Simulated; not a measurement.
# Simulated STM of Zr(0001)-(2x1)-Cl, fcc site, part 3 of 3

Aim: Tersoff-Hamann images and vacuum spectra of Zr(0001)-(2x1)-Cl, fcc site.

Plane-wave DFT, PBE, built-in PAW (the session's first sound run).

So far, work function, upper face (eV): step 2 (relaxation) 4.09; step 3 (images and spectra) 4.10.

## Step 4: The same run with other settings

Level of this step: plane-wave DFT, PBE, built-in PAW; Tersoff-Hamann images.

A run with a changed input: it repeats the earlier run that gave the images with kpoints.mp_grid.grid from [12, 24, 1] to [3, 5, 1]; its output block differs too.

input.yaml reads:

```yaml
crystal:
  lattice:
    - [6.46, 0.0, 0.0]
    - [1.615, 2.7972620542, 0.0]
    - [0.0, 0.0, 26.8399197407]
  atoms:
    - { symbol: Zr, position: [0.33333333, 0.66666667, 0.3166924522] }
    - { symbol: Zr, position: [0.83333333, 0.66666667, 0.3166924522] }
    - { symbol: Zr, position: [0.0, 0.0, 0.4125457567] }
    - { symbol: Zr, position: [0.5, 0.0, 0.4125457567] }
    - { symbol: Zr, position: [0.3294389798, 0.6705610202, 0.5140132247] }
    - { symbol: Zr, position: [0.8364725909, 0.6635274091, 0.5093971028] }
    - { symbol: Zr, position: [-0.0142599967, 0.0142599967, 0.6046115941] }
    - { symbol: Zr, position: [0.5141579473, -0.0141579473, 0.6036510533] }
    - { symbol: Cl, position: [0.1805748072, 0.3194251928, 0.6721017345] }
kpoints:
  mp_grid: { grid: [3, 5, 1] }
hamiltonian:
  xc: pbe
scf:
  occupations: { method: fermi_dirac, width: 0.05 }
  convergence: { dr2_threshold: 1.0e-09 }
  n_extra_bands: 20
efield:
  axis: 3
  dipole_correction: true
  ramp_position: 0.97
  ramp_width: 0.06
output:
  band_densities: [{ e_range: [-1.0, 0] }, { e_range: [0, 1.0] }]
  write_potential: true
  write_density: true
  volumetric_format: npy
```

The run is started by

```
$ dft run input.yaml --threads 4 --pin off --max-ram 6144MiB --backend cpu --events-out ev --progress --plain --runs-dir out
```

Numbers of over 12 decimals in the logs are rounded to 6 here.

What it wrote:

```text
Warning: crystal.symmetry: narrowed to the stabiliser of the k-point mesh — unitary ops 2 → 1; excluded 1 operation that carries a point of the 3×5×1 mesh (shift [0, 0, 0]) off the mesh (the run samples exactly the mesh kpoints.mp_grid names, as under crystal.symmetry.detect: false, and its converged state has the mesh's symmetry, not the crystal's; ε∞, the Born charges and the force constants of a linear response (`dielectric:` by the response, `phonons.method: dfpt`) are averaged over those of the crystal's operations that the state keeps within a tolerance, where `mesh_tensors`, `unaveraged_element` or `gamma_mean_max_change_ev_ang2` stands beside them; [rest of the remark cut]
[...]
Crystal: 9 atoms, lattice volume = 485.006 Å³
Basis set: ecut = 420 eV, 9537 PW (Γ)
Bands: 72, of which v1, the nominal top of the filled ones, is band 52 counted from 1 (51 counted from 0)
Symmetry: 1 space group operations
k-points: 8 of 15 (time reversal used)
[...]
SCF iter   1: F=—  HF=-34550.041289 eV  |F-HF|=—  |Δ(HF+E_count)|=         —  Δρ=5.84e-3  dr2=2.11e0  ethr=1.77e-3  p=0.010 e·Å  D=3.68e-3 V/Å  ΔV_dip=-0.10 eV  dr2_dipole=4.61e-3  V_vac-E_F(+/−)=4.01/4.11 eV  ⟨swp⟩=8.4  Hψ=2652  notcnv=0  defer=6
[...]
SCF iter  11: F=-34549.990062 eV  HF=-34549.990062 eV  |F-HF|=4.73e-10  |Δ(HF+E_count)|=  4.95e-10  Δρ=1.83e-7  dr2=6.62e-10  ethr=1.00e-12  p=0.010 e·Å  D=3.55e-3 V/Å  ΔV_dip=-0.10 eV  dr2_dipole=6.60e-14  V_vac-E_F(+/−)=4.09/4.18 eV  ⟨swp⟩=13.9  Hψ=1664  notcnv=0
SCF 1 converged in 11 iterations: F = -34549.990062 eV  dr2 = 6.62e-10
[...]
SCF converged after 11 iterations
Free energy (F): -34549.990062 eV
[...]
Internal energy: -34549.881053 eV  (E = F + TS)
E sigma→0 (E₀):  -34549.935558 eV
Entropy (-TS):   -0.109008 eV (-12.112 meV/atom)
Fermi energy:    3.367133 eV
Dipole field:    D = 0.003549 V/Å  (p = 0.009514 e·Å, saw-weighted, corrected)
Work function:   Φ+ = 4.0853 eV   Φ− = 4.1805 eV
[...]
--- Band table (eV; the first three rows and the last of 8) ---
  k-point 0: bands = [... 48 lower, 3.4004, 3.6514, 3.9036, 4.0193, 4.1676, 4.1726, 4.2220, 4.2268, ... 16 higher]
  k-point 1: bands = [... 48 lower, 2.9408, 3.0545, 3.1947, 3.3386, 3.4103, 3.5738, 3.7154, 3.7892, ... 16 higher]
  k-point 2: bands = [... 48 lower, 2.5999, 2.8060, 3.3457, 3.5450, 3.7017, 3.9978, 4.2395, 4.3020, ... 16 higher]
  k-point 7: bands = [... 48 lower, 2.5922, 2.6672, 2.8052, 2.8476, 2.9683, 3.5156, 3.6501, 3.7972, ... 16 higher]
--- Band densities, each state counted as filled ---
  window                                       electrons  max residual (eV)  cut levels
  e_range: [-1, 0]                             10.933333             2.8e-6           0
  e_range: [0, 1]                              14.133333             2.2e-4           0
```

Run time: 19 s. Hardware: 4 threads of Arm Neoverse N1, shared host; peak memory 1.1 GiB.

| quantity | this run | earlier run | difference |
| --- | --- | --- | --- |
| work function, upper face (eV) | 4.085 | 4.097 | -0.011 |
| work function, lower face (eV) | 4.181 | 4.177 | 0.0037 |
| dipole along the normal (e·Å) | 0.009514 | 0.008012 | 0.0015 |
| decay constant at -1 V (Å⁻¹) | 1.253 | 1.234 | 0.020 |
| corrugation at -1 V, setpoint from 3.5 Å (Å) | 0.4285 | 0.4314 | -0.0029 |
| decay constant at +1 V (Å⁻¹) | 1.086 | 1.074 | 0.012 |
| corrugation at +1 V, setpoint from 3.5 Å (Å) | 0.3262 | 0.1920 | 0.13 |

What moves beyond 0.01 in its unit (for the dipole 0.5 % and 5e-5 e·Å, for corrugations under 0.1 Å a tenth of their size): dipole along the normal (+0.0015 e·Å), corrugation at +1 V, setpoint from 3.5 Å (+0.134 Å), decay constant at -1 V (+0.0197 Å⁻¹), decay constant at +1 V (+0.0118 Å⁻¹) and work function, upper face (-0.0113 eV).

The change shows in the results, which are not taken further.

## Step 5: The same run with other settings: scf.initial_density.chi_scale = 0.1

Another changed input: it repeats the earlier run that gave the images with scf.initial_density.chi_scale to 0.1; its output block differs too.

input.yaml: that of step 4 with these lines changed.

```diff
@@ -16,3 +16,3 @@
 kpoints:
-  mp_grid: { grid: [3, 5, 1] }
+  mp_grid: { grid: [12, 24, 1] }
 hamiltonian:
@@ -23,2 +23,3 @@
   n_extra_bands: 20
+  initial_density: { chi_scale: 0.1 }
 efield:
```

What it wrote:

```text
[...]
Crystal: 9 atoms, lattice volume = 485.006 Å³
Basis set: ecut = 420 eV, 9537 PW (Γ)
Bands: 72, of which v1, the nominal top of the filled ones, is band 52 counted from 1 (51 counted from 0)
Symmetry: 2 space group operations
[...]
k-points: 85 of 288 (time reversal used)
[...]
SCF iter   1: F=—  HF=-35076.397408 eV  |F-HF|=—  |Δ(HF+E_count)|=         —  Δρ=2.04e-1  dr2=9.24e3  ethr=3.10e-3  p=-4.439 e·Å  D=-1.66e0 V/Å  ΔV_dip=44.45 eV  dr2_dipole=5.19e3  V_vac-E_F(+/−)=44.18/-0.27 eV  ⟨swp⟩=24.7  Hψ=73496  notcnv=0  defer=496
[...]
SCF iter  26: F=-34549.949259 eV  HF=-34549.949259 eV  |F-HF|=3.64e-11  |Δ(HF+E_count)|=  1.82e-10  Δρ=1.01e-7  dr2=1.72e-10  ethr=1.00e-12  p=0.008 e·Å  D=2.99e-3 V/Å  ΔV_dip=-0.08 eV  dr2_dipole=5.71e-11  V_vac-E_F(+/−)=4.10/4.18 eV  ⟨swp⟩=2.0  Hψ=10229  notcnv=0
SCF 1 converged in 26 iterations: F = -34549.949259 eV  dr2 = 1.72e-10
[...]
SCF converged after 26 iterations
Free energy (F): -34549.949259 eV
[...]
Internal energy: -34549.845899 eV  (E = F + TS)
E sigma→0 (E₀):  -34549.897579 eV
Entropy (-TS):   -0.103360 eV (-11.484 meV/atom)
Fermi energy:    3.360904 eV
Dipole field:    D = 0.002986 V/Å  (p = 0.008004 e·Å, saw-weighted, corrected)
Work function:   Φ+ = 4.0967 eV   Φ− = 4.1768 eV
[...]
--- Band table (eV; the first three rows and the last of 85) ---
  k-point 0: bands = [... 48 lower, 3.4085, 3.6547, 3.9013, 4.0160, 4.1651, 4.1697, 4.2154, 4.2276, ... 16 higher]
  k-point 1: bands = [... 48 lower, 3.4056, 3.6436, 3.8432, 3.9486, 4.0931, 4.1375, 4.1837, 4.2469, ... 16 higher]
  k-point 2: bands = [... 48 lower, 3.3762, 3.6041, 3.6985, 3.7740, 3.9301, 4.0030, 4.1503, 4.2983, ... 16 higher]
  k-point 84: bands = [... 48 lower, 2.7202, 2.7747, 3.0140, 3.0160, 3.1325, 3.4325, 3.4847, 3.5519, ... 16 higher]
--- Band densities, each state counted as filled ---
  window                                       electrons  max residual (eV)  cut levels
  e_range: [-1, 0]                             11.472222             6.4e-6           0
  e_range: [0, 1]                              13.812500             4.8e-4           0
```

It took 18 min on 4 threads; peak memory 3.2 GiB; 70 min of CPU time.

Numbers from this step:

| Item | Value |
| --- | --- |
| dipole along the normal | 0.008004 e·Å |
| decay constant at +1 V | 1.075 Å⁻¹ |
| step between the vacuum levels | -0.08014 eV |

Tip height over the top atom over a1 and a2. Constant current at the density 3.312e-06 e/Å^3, sample bias -1 V.

Values in Å, 12 rows by 16 columns, each cell a mean:
```
3.43 3.39 3.34 3.32 3.32 3.34 3.39 3.47 3.54 3.60 3.63 3.63 3.62 3.58 3.52 3.47
3.43 3.39 3.33 3.29 3.28 3.31 3.38 3.47 3.54 3.60 3.63 3.63 3.60 3.56 3.51 3.47
3.43 3.40 3.34 3.29 3.25 3.28 3.36 3.47 3.55 3.61 3.63 3.62 3.59 3.55 3.49 3.46
3.43 3.41 3.37 3.31 3.26 3.27 3.35 3.47 3.55 3.61 3.64 3.63 3.59 3.54 3.48 3.45
3.43 3.42 3.40 3.34 3.28 3.28 3.35 3.47 3.56 3.62 3.65 3.64 3.60 3.54 3.48 3.44
3.43 3.44 3.42 3.38 3.32 3.30 3.36 3.47 3.56 3.63 3.66 3.65 3.61 3.55 3.48 3.44
3.43 3.44 3.44 3.41 3.36 3.33 3.37 3.47 3.56 3.63 3.66 3.66 3.63 3.57 3.49 3.44
3.43 3.44 3.45 3.43 3.39 3.36 3.38 3.47 3.56 3.63 3.67 3.67 3.64 3.58 3.51 3.45
3.43 3.43 3.44 3.43 3.41 3.38 3.40 3.47 3.55 3.63 3.66 3.67 3.65 3.60 3.52 3.46
3.43 3.42 3.42 3.42 3.41 3.39 3.41 3.48 3.55 3.62 3.66 3.67 3.65 3.60 3.53 3.47
3.43 3.40 3.39 3.39 3.39 3.39 3.41 3.48 3.54 3.61 3.65 3.66 3.64 3.60 3.54 3.48
3.43 3.39 3.37 3.36 3.36 3.37 3.41 3.48 3.54 3.60 3.64 3.65 3.63 3.59 3.53 3.48
```
Columns: a1 from 0 to 0.978; rows upwards: a2 from 0 to 0.958.

Tip height over the top atom over a1 and a2. Constant current at the density 8.803e-06 e/Å^3, sample bias +1 V.

Ten even steps from '0' (3.41 Å) to '9' (3.60 Å):
```
22222211234679999865432
22222211134679998765432
22222211134679998764322
22222211134679998764322
12222211134679998754211
11222211124679998754211
11222211124679998753210
01122211124678998753100
01122211124678999753100
00122211124678999763100
00122111124678999864200
00122111124678999864200
00112111124678999864200
00112111134678999875210
00112111134678999875310
00112111234678999875320
11112111234678999976421
11122111234678999976421
11122111234678999976432
21122111234678999876432
21222111234679999876432
22222111234679999876432
22222111234679999876432
22222111234679999875432
```
Columns: a1 from 0 to 0.978; rows upwards: a2 from 0 to 0.958.

| quantity | this run | earlier run | difference |
| --- | --- | --- | --- |
| work function, upper face (eV) | 4.097 | 4.097 | 5.2e-5 |
| work function, lower face (eV) | 4.177 | 4.177 | -2.9e-5 |
| dipole along the normal (e·Å) | 0.008004 | 0.008012 | -8.1e-6 |
| decay constant at -1 V (Å⁻¹) | 1.234 | 1.234 | 1.3e-5 |
| corrugation at -1 V, setpoint from 3.5 Å (Å) | 0.4314 | 0.4314 | -2.0e-6 |
| decay constant at +1 V (Å⁻¹) | 1.075 | 1.074 | 9.1e-4 |
| corrugation at +1 V, setpoint from 3.5 Å (Å) | 0.1920 | 0.1920 | -7.9e-5 |

Nothing in the table moves by 0.01 in its unit (for the dipole 0.5 % and 5e-5 e·Å). The run took 26 SCF cycles against 11.

## Step 6: Outcome

```yaml
work_function: 4.10 eV
filled_states_sample_bias_minus_0p3_v_setpoint_the_mean_density_at_3p5_a: corrugation 0.81 Å, highest 1.7 Å off the nearest upper atom (Zr)
filled_states_sample_bias_minus_1_v_setpoint_the_mean_density_at_3p5_a: corrugation 0.43 Å, highest 1.7 Å off the nearest upper atom (Zr)
filled_states_sample_bias_minus_2_v_setpoint_the_mean_density_at_3p5_a: corrugation 0.24 Å, highest over Cl
empty_states_sample_bias_plus_0p3_v_setpoint_the_mean_density_at_3p5_a: corrugation 0.58 Å, highest 1.7 Å off the nearest upper atom (Zr)
empty_states_sample_bias_plus_1_v_setpoint_the_mean_density_at_3p5_a: corrugation 0.19 Å, highest 1.8 Å off the nearest upper atom (Zr)
empty_states_sample_bias_plus_2_v_setpoint_the_mean_density_at_3p5_a: corrugation 0.32 Å, highest over Cl
```

In words: The bright spots lie over a site between the upper atoms or, by bias and height, over Cl in the filled states and over a site between the upper atoms or, by bias and height, over Cl in the empty states, with corrugations from 0.19 to 0.81 Å. Between 3 and 5 Å the density falls as exp(−2κz) with κ from 0.98 to 1.27 Å⁻¹, so the current drops by a factor of 7.1 to 13 per ångström. The Tersoff-Hamann model takes an s-wave tip and leaves out forces between tip and sample. The in-plane cell was held at the value typed in, not relaxed. Spin-orbit coupling is left out.

[Logs are printed without paths, hosts, clocks, repeated set-up lines and the standing remarks that a program may print on its own settings, such as how far it seeks lower states.]

[Hosts, paths, dates, database ids (printed as entryN), source tags and the programs' standing remarks are cut or masked in the printed files.]
